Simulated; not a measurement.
Computed results, one entry a study.

**3-layer 1T-VSSe (AA) in a perpendicular field**

The cell holds 9 atoms: 3 Se, 3 V and 3 S. Cell: a = 3.329 Å, b = 3.329 Å, c = 32.640 Å, α = 90.0°, β = 90.0°, γ = 120.0°. Regions: layer 1: 1T-VSSe, 3 atoms (1 Se, 1 V and 1 S); layer 2: 1T-VSSe, 3 atoms (1 Se, 1 V and 1 S); layer 3: 1T-VSSe, 3 atoms (1 Se, 1 V and 1 S). Vacuum lies along c.

```xyz
9
Lattice="3.3289 0.0000 0.0000 -1.6644 2.8829 0.0000 0.0000 0.0000 32.6404" Properties=species:S:1:pos:R:3
Se    1.6644    0.9610    9.0000
V     0.0000    0.0000   10.6736
S     0.0000    1.9219   12.0088
Se    1.6644    0.9610   14.8280
V     0.0000    0.0000   16.4918
S     0.0000    1.9219   17.8291
Se    1.6644    0.9610   20.6397
V     0.0000    0.0000   22.3063
S     0.0000    1.9219   23.6404
```

```yaml
method: plane-wave DFT, LDA+U, built-in PAW (and 1 further level or step)
program: unnamed code
settings_of_one_run: cutoff 420 eV, 18×18×1 k-mesh, smearing width 0.05 eV, collinear spin, 3 layers, stack 3-layer 1T-VSSe (AA), PAW set soft 2, Hubbard terms V d U_eff 4 eV, starting moments -0.2 1.59 -0.16 -0.21 1.58 -0.17 -0.22 1.57 -0.16 μB
cost: 8 runs, 1.7 h in all on 8 threads of Arm Neoverse V2, shared host (the runs of this entry)
notes: The run is spin-polarised, with a total moment of 4.17 μB a cell (absolute 7.11). The program’s warnings: filled band counts differ across k points, stability check not made and vacuum below Fermi. There is no gap over 0.03 eV, with or without the field. Spin-orbit coupling is left out.
gap_without_field: none
work_function_upper_face: 6.35 eV
step_between_the_vacuum_levels: 0.411 eV
equivalent_conductor_thickness_atoms_held: 16.8 Å
```

The induced dipole equals that of a perfect conductor 16.76 Å thick, while the outer atoms lie 14.64 Å apart. The two faces differ: the vacuum level above lies 0.41 eV higher than the one below.

[Logs are printed without paths, hosts, clocks, repeated set-up lines and the standing remarks that a program may print on its own settings, such as how far it seeks lower states.]

[Hosts, paths, dates, database ids (printed as entryN), source tags and the programs' standing remarks are cut or masked in the printed files.]

[Maps of the electrostatic potential energy from the program leave out the sawtooth potential of an applied field or a dipole correction, so their vacuum need not be flat; planar profiles and work functions include it.]
